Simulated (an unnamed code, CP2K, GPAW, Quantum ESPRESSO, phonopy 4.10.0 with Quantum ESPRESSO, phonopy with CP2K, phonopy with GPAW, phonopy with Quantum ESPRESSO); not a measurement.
# NaSbSe3 (Pm-3m): zone-centre modes from displaced atoms

Aim: the zone-centre modes of NaSbSe3 (Pm-3m) from the forces on displaced atoms, in more than one program.

Program: Quantum ESPRESSO 7.5. Level of theory: DFT LDA, plane waves, GBRV ultrasoft pseudopotentials (first level). Results are calculated unless marked as measured.

The structure was built from a prototype and need not be the compound's stable phase.

## 1. Set-up

Symmetry: Pm-3m, No. 221, cubic system. Conventional cell: a = 5.316 Å, b = 5.316 Å, c = 5.316 Å, α = 90.00°, β = 90.00°, γ = 90.00°. Na has 12 Se at 3.76 Å nearest. Nearest to Sb lie 6 Se at 2.66 Å. Se has 2 Sb at 2.66 Å and 4 Na at 3.76 Å nearest. Farther neighbours and most contacts between anions are not listed.

## 2. A probe with smearing

A cheap run with smearing and empty bands tells whether the crystal has a gap, which sets the smearing width and the k meshes later on.

This step: DFT LDA, scalar-relativistic, plane waves, PAW; PAW set soft_1 (unnamed code).

File input.yaml:

```yaml
crystal:
  lattice:
    - [5.3156, 0.0, 0.0]
    - [0.0, 5.3156, 0.0]
    - [0.0, 0.0, 5.3156]
  atoms:
    - { symbol: Na, position: [0.0, 0.0, 0.0] }
    - { symbol: Sb, position: [0.5, 0.5, 0.5] }
    - { symbol: Se, position: [0.5, 0.5, 0.0] }
    - { symbol: Se, position: [0.5, 0.0, 0.5] }
    - { symbol: Se, position: [0.0, 0.5, 0.5] }
kpoints:
  mp_grid: { grid: [4, 4, 4] }
hamiltonian:
  xc: lda
  pseudopotentials: { kind: paw, paw: { folder: soft_1 }, xc_functional: pbe }
scf:
  occupations: { method: gaussian, width: 0.1 }
output:
  forces: true
  stress: true
  eigenvalues: true
```

On the command line:

```sh
> dft run input.yaml --threads 4 --pin off --max-ram 9216MiB --backend cpu --events-out ev --progress --plain --runs-dir out
```

Numbers of over 12 decimals in the logs are rounded to 6 here.

What it wrote:

```text
Engine: dft, aarch64-unknown-linux-gnu
Pseudopotentials: kind: paw
Pseudopotential: Na, paw, valence charge 9, recommended cutoff 420 eV (normal), soft_1/Na.paw
Pseudopotential: Sb, paw, valence charge 15, recommended cutoff 420 eV (normal), soft_1/Sb.paw
Pseudopotential: Se, paw, valence charge 16, recommended cutoff 420 eV (normal), soft_1/Se.paw
Functional definition: SPW92
  exchange = slater_x
  correlation = pw_c
Crystal: 5 atoms, lattice volume = 150.195 Å³
Basis set: ecut = 420 eV, 2945 PW (Γ)
Bands: 44, of which v1, the nominal top of the filled ones, is band 36 counted from 1 (35 counted from 0)
Symmetry: 48 space group operations
Space group: Pm-3m (ITA 221), of the structure as read, at distance tolerance 5.3e-5 Å
k-points: 10 of 64
Non-local potential: Na, projectors of the file, l = 0: 3, l = 1: 2, l = 2: 1
Non-local potential: Sb, projectors of the file, l = 0: 2, l = 1: 2, l = 2: 2, l = 3: 1
[...]
--- Forces (eV/Å), atoms counted from 1 ---
  atom   1  Na    -0.00000000     0.00000000     0.00000000
  atom   2  Sb     0.00000000    -0.00000000     0.00000000
  atom   3  Se     0.00000000    -0.00000000     0.00000000
  atom   4  Se     0.00000000    -0.00000000     0.00000000
  atom   5  Se     0.00000000    -0.00000000     0.00000000
  max |Σ_I F_I| component: 5.81e-29 eV/Å
--- Stress (GPa, compression-positive) ---
       -2.079551       0.000000      -0.000000
        0.000000      -2.079551       0.000000
       -0.000000       0.000000      -2.079551
  P = ⅓ Tr σ = -2.0796 GPa (-20.796 kbar)
--- Band table (eV; the first three rows and the last of 10) ---
  k-point 0: bands = [... 32 lower, 4.1601, 4.1601, 4.1817, 4.1817, 4.1817, 7.1019, 10.0652, 10.0652, ... 3 higher]
  k-point 1: bands = [... 32 lower, 3.8097, 3.9010, 3.9978, 4.1888, 4.1888, 7.9505, 9.4242, 10.2420, ... 3 higher]
  k-point 2: bands = [... 32 lower, 3.4806, 3.8324, 4.2073, 4.2073, 4.8465, 6.3172, 9.3778, 9.7607, ... 3 higher]
  k-point 9: bands = [... 32 lower, 3.5064, 5.3079, 5.3079, 5.3079, 5.3602, 5.3602, 5.3602, 7.4559, ... 3 higher]
[key lines of the parts left out:]
SCF converged after 7 iterations
Free energy (F): -23952.452892 eV
Fermi energy:    4.742510 eV
```

Elapsed: 1.1 s, on 4 threads of Arm Neoverse V2, shared host; peak memory 0.45 GiB.

Numbers from this step:

```yaml
pressure: -2.080 GPa
volume_per_atom: 30.04 Å³
gap_on_the_k_mesh: 0 eV
```

No gap opens on this mesh, so smearing is kept; the start stands at -2.1 GPa.

## 3. The level's own cell, Quantum ESPRESSO LDA

A level has its own equilibrium cell, which is sought here; levels that aren't relaxed below take the first one's cell. Plane waves with GBRV ultrasoft potentials: the basis doesn't move with the atoms and converges with the cutoff.

This step: DFT LDA, plane waves, GBRV ultrasoft pseudopotentials (Quantum ESPRESSO 7.5).

File relax.py:

```python
import os
import numpy as np
from ase.io import read, write
from ase.calculators.espresso import Espresso, EspressoProfile
from ase.constraints import FixSymmetry
from ase.optimize import BFGS
from ase.filters import FrechetCellFilter

def calculator(label):
    return Espresso(profile=EspressoProfile(command='mpirun -n 4 pw.x -nk 4', pseudo_dir=os.path.abspath('pseudo')), directory=label,
                    pseudopotentials={'Na': 'Na.upf', 'Sb': 'Sb.upf', 'Se': 'Se.upf'}, kpts=(8, 8, 8),
                    input_data=dict(ecutwfc=61.0, ecutrho=366.0, occupations='smearing', smearing='fd', degauss=0.00735, conv_thr=1e-10,
                                    mixing_beta=0.7, electron_maxstep=200, tprnfor=True, tstress=True, disk_io='none'))

atoms = read('POSCAR')
atoms.set_constraint(FixSymmetry(atoms, symprec=1e-3))
atoms.calc = calculator('relax')
opt = BFGS(FrechetCellFilter(atoms), trajectory='relax.traj')
if not opt.run(fmax=0.002, steps=80):
    raise RuntimeError('relaxation not converged')
print('cell', atoms.cell.cellpar().round(4), 'volume per atom', round(atoms.get_volume() / len(atoms), 4))
```

File POSCAR:

```
Na Sb Se
 1.0000000000000000
     5.3155999999999999    0.0000000000000000    0.0000000000000000
     0.0000000000000000    5.3155999999999999    0.0000000000000000
     0.0000000000000000    0.0000000000000000    5.3155999999999999
 Na  Sb  Se 
   1   1   3
Direct
  0.0000000000000000  0.0000000000000000  0.0000000000000000
  0.5000000000000000  0.5000000000000000  0.5000000000000000
  0.5000000000000000  0.5000000000000000  0.0000000000000000
  0.5000000000000000  0.0000000000000000  0.5000000000000000
  0.0000000000000000  0.5000000000000000  0.5000000000000000
```

On the command line:

```sh
> python relax.py
```

What it wrote:

```text
[clock times left out]
Step          Energy          fmax
BFGS:    0    -5568.571383        0.219790
BFGS:    1    -5568.573350        0.206410
BFGS:    2    -5568.586834        0.008931
BFGS:    3    -5568.586883        0.000402
cell [ 5.2632  5.2632  5.2632 90.     90.     90.    ] volume per atom 29.1588
```

Hardware: 4 MPI ranks.

Step by step:

| step | energy less that of the first step (eV) | volume (Å³) |
| --- | --- | --- |
| 1 | 0.0000 | 150.20 |
| 2 | -0.0020 | 149.91 |
| 3 | -0.0155 | 145.62 |
| 4 | -0.0155 | 145.79 |

| conventional cell, symmetrised | before | after | change |
| --- | --- | --- | --- |
| a (Å) | 5.316 | 5.263 | -1.0 % |
| b (Å) | 5.316 | 5.263 | -1.0 % |
| c (Å) | 5.316 | 5.263 | -1.0 % |
| volume (Å³/atom) | 30.04 | 29.16 | -2.9 % |

Final coordinates:

```
CELL_PARAMETERS angstrom
5.26316 0.00000 0.00000
0.00000 5.26316 0.00000
0.00000 0.00000 5.26316
ATOMIC_POSITIONS crystal
Na 0.00000 0.00000 0.00000
Sb 0.50000 0.50000 0.50000
Se 0.50000 0.50000 0.00000
Se 0.50000 0.00000 0.50000
Se 0.00000 0.50000 0.50000
```

Worked out from the results:

```
volume per atom : 29.16 Å³
```

The cutoff is raised for this step, since the stress converges more slowly than the forces and a low one would shrink the cell.

## 4. Displaced cells, Quantum ESPRESSO LDA (own cell)

At the zone centre all cells move alike, so single atoms of the unit cell are moved, by 0.02 Å along the few directions that symmetry leaves unlike.

File forces.py:

```python
import os
import numpy as np
from ase.io import read, write
from ase.calculators.espresso import Espresso, EspressoProfile
from glob import glob

def calculator(label):
    return Espresso(profile=EspressoProfile(command='mpirun -n 4 pw.x -nk 4', pseudo_dir=os.path.abspath('pseudo')), directory=label,
                    pseudopotentials={'Na': 'Na.upf', 'Sb': 'Sb.upf', 'Se': 'Se.upf'}, kpts=(8, 8, 8),
                    input_data=dict(ecutwfc=45.0, ecutrho=270.0, occupations='smearing', smearing='fd', degauss=0.00735, conv_thr=1e-10,
                                    mixing_beta=0.7, electron_maxstep=200, tprnfor=True, tstress=False, disk_io='none'))

forces = []
for name in sorted(glob('POSCAR-*')):
    atoms = read(name, format='vasp')
    atoms.calc = calculator(name.replace('POSCAR', 'disp'))
    forces.append(atoms.get_forces())
    print(name, 'energy', round(atoms.get_potential_energy(), 6), 'eV  largest force', round(float(abs(forces[-1]).max()), 5), 'eV/A', flush=True)
np.save('forces.npy', np.array(forces))
```

File POSCAR:

```
Na Sb Se
 1.0000000000000000
     5.2631616999999995    0.0000000000000000    0.0000000000000000
     0.0000000000000000    5.2631616999999995    0.0000000000000000
     0.0000000000000000    0.0000000000000000    5.2631616999999995
 Na  Sb  Se 
   1   1   3
Direct
  0.0000000000000000  0.0000000000000000  0.0000000000000000
  0.4999999999999999  0.4999999999999999  0.4999999999999999
  0.4999999999999999  0.4999999999999999  0.0000000000000000
  0.4999999999999999  0.0000000000000000  0.4999999999999999
  0.0000000000000000  0.4999999999999999  0.4999999999999999
```

File displace.py:

```python
import phonopy
from phonopy.interface.calculator import read_crystal_structure, write_supercells_with_displacements

cell, info = read_crystal_structure('POSCAR', interface_mode='vasp')
ph = phonopy.Phonopy(cell, supercell_matrix=[1, 1, 1], primitive_matrix='P')
ph.generate_displacements(distance=0.02)
write_supercells_with_displacements('vasp', ph.supercell, ph.supercells_with_displacements)
ph.save('phonopy_disp.yaml')
print(len(ph.supercells_with_displacements), 'displaced supercells of', len(ph.supercell), 'atoms')
```

On the command line:

```sh
> python displace.py
> python forces.py
```

What it wrote:

```text
POSCAR-001 energy -5568.575346 eV  largest force 0.00685 eV/A
POSCAR-002 energy -5568.574946 eV  largest force 0.08197 eV/A
POSCAR-003 energy -5568.574931 eV  largest force 0.07194 eV/A
```

The largest force components lie between 0.0069 and 0.082 eV/Å. The forces are taken at 45 Ry, well under the cutoff of the relaxation, so they carry a larger basis error.

## 5. Force constants by phonopy, Quantum ESPRESSO LDA (own cell)

Forces over shifts give the constants, symmetry fills in the rest, and the drift of the forces is removed so that the acoustic modes vanish at Γ.

File phonons.py:

```python
import numpy as np
import phonopy

ph = phonopy.load('phonopy_disp.yaml', produce_fc=False, is_nac=False)
f = np.load('forces.npy')
ph.forces = f - f.mean(axis=1, keepdims=True)
ph.produce_force_constants()
ph.symmetrize_force_constants()
ph.run_qpoints([[0, 0, 0]])
print('THz', np.round(ph.qpoints.frequencies[0], 3))
ph.set_irreps([0, 0, 0], degeneracy_tolerance=0.05)
ph.show_irreps()
```

On the command line:

```sh
> python phonons.py
```

What it wrote:

```text
THz [-2.68  -2.68  -2.68  -1.764 -1.764 -1.764 -1.508 -1.508 -1.508 -0.
  0.     0.     4.707  4.707  4.707]

-------------------------------
  Irreducible representations
-------------------------------
q-point: [0. 0. 0.]
Point group: m-3m
Point group at q-point: m-3m

Original rotation matrices:

     1         2         3         4         5         6
 --------  --------  --------  --------  --------  --------
  1  0  0  -1  0  0   0 -1  0   0  1  0  -1  0  0   1  0  0
  0  1  0   0 -1  0   1  0  0  -1  0  0   0 -1  0   0  1  0
  0  0  1   0  0 -1   0  0  1   0  0 -1   0  0  1   0  0 -1

     7         8         9        10        11        12
 --------  --------  --------  --------  --------  --------
  0  1  0   0 -1  0   1  0  0  -1  0  0   0 -1  0   0  1  0
 -1  0  0   1  0  0   0 -1  0   0  1  0  -1  0  0   1  0  0
  0  0  1   0  0 -1   0  0 -1   0  0  1   0  0 -1   0  0  1

    13        14        15        16        17        18
 --------  --------  --------  --------  --------  --------
 -1  0  0   1  0  0   0  1  0   0 -1  0   0  0  1   0  0 -1
  0  1  0   0 -1  0   1  0  0  -1  0  0   1  0  0  -1  0  0
  0  0 -1   0  0  1   0  0 -1   0  0  1   0  1  0   0 -1  0

    19        20        21        22        23        24
 --------  --------  --------  --------  --------  --------
  0  0  1   0  0 -1   0  0  1   0  0 -1   0  0  1   0  0 -1
  0 -1  0   0  1  0  -1  0  0   1  0  0   0  1  0   0 -1  0
  1  0  0  -1  0  0   0 -1  0   0  1  0  -1  0  0   1  0  0

    25        26        27        28        29        30
 --------  --------  --------  --------  --------  --------
  0  0 -1   0  0  1   0  0 -1   0  0  1   0  0 -1   0  0  1
  1  0  0  -1  0  0   0 -1  0   0  1  0  -1  0  0   1  0  0
  0 -1  0   0  1  0  -1  0  0   1  0  0   0  1  0   0 -1  0

    31        32        33        34        35        36
 --------  --------  --------  --------  --------  --------
  0  0 -1   0  0  1   0  1  0   0 -1  0   1  0  0  -1  0  0
[...]
37        38        39        40        41        42
 --------  --------  --------  --------  --------  --------
[...]
43        44        45        46        47        48
 --------  --------  --------  --------  --------  --------
[...]
Transformation matrix:

 1.000  0.000  0.000
 0.000  1.000  0.000
 0.000  0.000  1.000

Rotation matrices after transformation matrix:

     E         i        C4        S4       C4^2       sgh
 --------  --------  --------  --------  --------  --------
[...]
C4        S4       C4^2       sgh       C2        sgd
 --------  --------  --------  --------  --------  --------
[...]
C4^2       sgh       C2        sgd       C3        S6
 --------  --------  --------  --------  --------  --------
[...]
C2        sgd       C3        S6        C4        S4
 --------  --------  --------  --------  --------  --------
[...]
C3        S6        C2        sgd       C3        S6
 --------  --------  --------  --------  --------  --------
[...]
C4        S4        C3        S6        C4        S4
 --------  --------  --------  --------  --------  --------
[...]
0  1  0   0 -1  0   0  0  1   0  0 -1   0  0  1   0  0 -1
  1  0  0  -1  0  0   1  0  0  -1  0  0   0 -1  0   0  1  0

    C3        S6        C2        sgd       C3        S6
 --------  --------  --------  --------  --------  --------
  0 -1  0   0  1  0  -1  0  0   1  0  0   0 -1  0   0  1  0
  0  0  1   0  0 -1   0  0  1   0  0 -1   0  0 -1   0  0  1
 -1  0  0   1  0  0   0  1  0   0 -1  0   1  0  0  -1  0  0

    C2        sgd       C3        S6        C4        S4
 --------  --------  --------  --------  --------  --------
 -1  0  0   1  0  0   0  1  0   0 -1  0   1  0  0  -1  0  0
  0  0 -1   0  0  1   0  0 -1   0  0  1   0  0 -1   0  0  1
  0 -1  0   0  1  0  -1  0  0   1  0  0   0  1  0   0 -1  0

Character table:

  1 (  -2.680): T1u
    ( 3,   0.0) ( 3, 180.0) ( 1,   0.0) ( 1, 180.0) ( 1, 180.0) ( 1,   0.0)
    ( 1,   0.0) ( 1, 180.0) ( 1, 180.0) ( 1,   0.0) ( 1, 180.0) ( 1,   0.0)
    ( 1, 180.0) ( 1,   0.0) ( 1, 180.0) ( 1,   0.0) ( 0,   0.0) ( 0,   0.0)
    ( 1, 180.0) ( 1,   0.0) ( 0,   0.0) ( 0,   0.0) ( 1,   0.0) ( 1, 180.0)
    ( 0,   0.0) ( 0,   0.0) ( 1, 180.0) ( 1,   0.0) ( 0,   0.0) ( 0,   0.0)
    ( 1,   0.0) ( 1, 180.0) ( 0,   0.0) ( 0,   0.0) ( 1,   0.0) ( 1, 180.0)
    ( 0,   0.0) ( 0,   0.0) ( 1, 180.0) ( 1,   0.0) ( 0,   0.0) ( 0,   0.0)
    ( 1, 180.0) ( 1,   0.0) ( 0,   0.0) ( 0,   0.0) ( 1,   0.0) ( 1, 180.0)

  4 (  -1.764): T2u
    ( 3,   0.0) ( 3, 180.0) ( 1, 180.0) ( 1,   0.0) ( 1, 180.0) ( 1,   0.0)
    ( 1, 180.0) ( 1,   0.0) ( 1, 180.0) ( 1,   0.0) ( 1,   0.0) ( 1, 180.0)
    ( 1, 180.0) ( 1,   0.0) ( 1,   0.0) ( 1, 180.0) ( 0,   0.0) ( 0,   0.0)
    ( 1,   0.0) ( 1, 180.0) ( 0,   0.0) ( 0,   0.0) ( 1, 180.0) ( 1,   0.0)
    ( 0,   0.0) ( 0,   0.0) ( 1,   0.0) ( 1, 180.0) ( 0,   0.0) ( 0,   0.0)
    ( 1, 180.0) ( 1,   0.0) ( 0,   0.0) ( 0,   0.0) ( 1, 180.0) ( 1,   0.0)
    ( 0,   0.0) ( 0,   0.0) ( 1,   0.0) ( 1, 180.0) ( 0,   0.0) ( 0,   0.0)
    ( 1,   0.0) ( 1, 180.0) ( 0,   0.0) ( 0,   0.0) ( 1, 180.0) ( 1,   0.0)

  7 (  -1.508): T1u
[...]
10 (  -0.000): T1u
[...]
13 (   4.707): T1u
    ( 3,   0.0) ( 3, 180.0) ( 1,   0.0) ( 1, 180.0) ( 1, 180.0) ( 1,   0.0)
    ( 1,   0.0) ( 1, 180.0) ( 1, 180.0) ( 1,   0.0) ( 1, 180.0) ( 1,   0.0)
    ( 1, 180.0) ( 1,   0.0) ( 1, 180.0) ( 1,   0.0) ( 0,   0.0) ( 0,   0.0)
    ( 1, 180.0) ( 1,   0.0) ( 0,   0.0) ( 0,   0.0) ( 1,   0.0) ( 1, 180.0)
    ( 0,   0.0) ( 0,   0.0) ( 1, 180.0) ( 1,   0.0) ( 0,   0.0) ( 0,   0.0)
    ( 1,   0.0) ( 1, 180.0) ( 0,   0.0) ( 0,   0.0) ( 1,   0.0) ( 1, 180.0)
    ( 0,   0.0) ( 0,   0.0) ( 1, 180.0) ( 1,   0.0) ( 0,   0.0) ( 0,   0.0)
    ( 1, 180.0) ( 1,   0.0) ( 0,   0.0) ( 0,   0.0) ( 1,   0.0) ( 1, 180.0)
```

Numbers from this step:

```
highest optical zone-centre mode (no LO-TO term) : 157.0 cm⁻¹
lowest optical zone-centre mode                  : -89.39 cm⁻¹
```

No LO-TO term; unit eigenvectors of the mass-weighted matrix. Modes at Γ, with each element's share of the kinetic energy (negative means imaginary):

| mode | frequency (cm⁻¹) | symmetry | Na % | Sb % | Se % |
| --- | --- | --- | --- | --- | --- |
| 1 | -89.4 | T1u | 31 | 19 | 51 |
| 2 | -89.4 | T1u | 31 | 19 | 51 |
| 3 | -89.4 | T1u | 31 | 19 | 51 |
| 4 | -58.8 | T2u | 0 | 0 | 100 |
| 5 | -58.8 | T2u | 0 | 0 | 100 |
| 6 | -58.8 | T2u | 0 | 0 | 100 |
| 7 | -50.3 | T1u | 63 | 24 | 13 |
| 8 | -50.3 | T1u | 63 | 24 | 13 |
| 9 | -50.3 | T1u | 63 | 24 | 13 |
| 10 | 0.0 | T1u | 6 | 32 | 62 |
| 11 | 0.0 | T1u | 6 | 32 | 62 |
| 12 | 0.0 | T1u | 6 | 32 | 62 |
| 13 | 157.0 | T1u | 0 | 25 | 75 |
| 14 | 157.0 | T1u | 0 | 25 | 75 |
| 15 | 157.0 | T1u | 0 | 25 | 75 |

Displacements in mode 3 (-89.4 cm⁻¹), the largest set to 1:
```
Na1  0.08 -0.21  1.00
Sb2  0.03 -0.07  0.34
Se3 -0.04  0.10  0.14
Se4 -0.04 -0.03 -0.48
Se5  0.01  0.10 -0.48
```

Displacements in mode 8 (-50.3 cm⁻¹), the largest set to 1:
```
Na1 -0.21  0.06  1.00
Sb2  0.06 -0.02 -0.27
Se3 -0.03  0.01 -0.15
Se4 -0.03 -0.01  0.14
Se5  0.03  0.01  0.14
```

The lowest optical mode at Γ is imaginary, 89i cm⁻¹.

## 6. Relaxing the cell, GPAW LDA

A level has its own equilibrium cell, which is sought here; levels that aren't relaxed below take the first one's cell. Plane waves don't move with the atoms and converge with the cutoff; the PAW setups add fixed atomic parts.

This step: DFT LDA, scalar-relativistic, plane waves, GPAW PAW setups (GPAW 26.7.0).

File relax.py:

```python
import os
import numpy as np
from ase.io import read, write
from gpaw import GPAW, PW, FermiDirac
from ase.constraints import FixSymmetry
from ase.optimize import BFGS
from ase.filters import FrechetCellFilter

def calculator(label):
    return GPAW(mode=PW(850), xc='LDA', kpts={'size': (8, 8, 8), 'gamma': True}, occupations=FermiDirac(0.1),
                convergence={'forces': 1e-4, 'density': 1e-7}, maxiter=200, txt=label + '.txt')

atoms = read('POSCAR')
atoms.set_constraint(FixSymmetry(atoms, symprec=1e-3))
atoms.calc = calculator('relax')
opt = BFGS(FrechetCellFilter(atoms), trajectory='relax.traj')
if not opt.run(fmax=0.002, steps=80):
    raise RuntimeError('relaxation not converged')
print('cell', atoms.cell.cellpar().round(4), 'volume per atom', round(atoms.get_volume() / len(atoms), 4))
```

POSCAR is that of step 4.

On the command line:

```sh
> mpirun -n 4 gpaw python relax.py
```

What it wrote:

```text
[clock times left out]
Step          Energy          fmax
BFGS:    0      -19.378805        0.049032
BFGS:    1      -19.378902        0.045872
BFGS:    2      -19.379563        0.000388
cell [ 5.2517  5.2517  5.2517 90.     90.     90.    ] volume per atom 28.9693
cell [ 5.2517  5.2517  5.2517 90.     90.     90.    ] volume per atom 28.9693
cell [ 5.2517  5.2517  5.2517 90.     90.     90.    ] volume per atom 28.9693
cell [ 5.2517  5.2517  5.2517 90.     90.     90.    ] volume per atom 28.9693
```

The steps of the relaxation:

| step | energy less that of the first step (eV) | volume (Å³) |
| --- | --- | --- |
| 1 | 0.0000 | 145.79 |
| 2 | -0.0001 | 145.73 |
| 3 | -0.0008 | 144.85 |

| conventional cell, symmetrised | before | after | change |
| --- | --- | --- | --- |
| a (Å) | 5.263 | 5.252 | -0.2 % |
| b (Å) | 5.263 | 5.252 | -0.2 % |
| c (Å) | 5.263 | 5.252 | -0.2 % |
| volume (Å³/atom) | 29.16 | 28.97 | -0.7 % |

The relaxed structure:

```
CELL_PARAMETERS angstrom
5.25173 0.00000 0.00000
0.00000 5.25173 0.00000
0.00000 0.00000 5.25173
ATOMIC_POSITIONS crystal
Na 0.00000 0.00000 0.00000
Sb 0.50000 0.50000 0.50000
Se 0.50000 0.50000 0.00000
Se 0.50000 0.00000 0.50000
Se 0.00000 0.50000 0.50000
```

Worked out from the results:

```
volume per atom : 28.97 Å³
```

Its volume is 0.7 % below that of the first level. The cutoff is raised for this step, since the stress converges more slowly than the forces and a low one would shrink the cell.

(Continued in part 2 of 3.)

[Host names and launcher messages were left out of these logs when they were recorded.]

[Logs are printed without paths, hosts, clocks, repeated set-up lines and the standing remarks that a program may print on its own settings, such as how far it seeks lower states.]

[Hosts, paths, dates, database ids (printed as entryN), source tags and the programs' standing remarks are cut or masked in the printed files.]
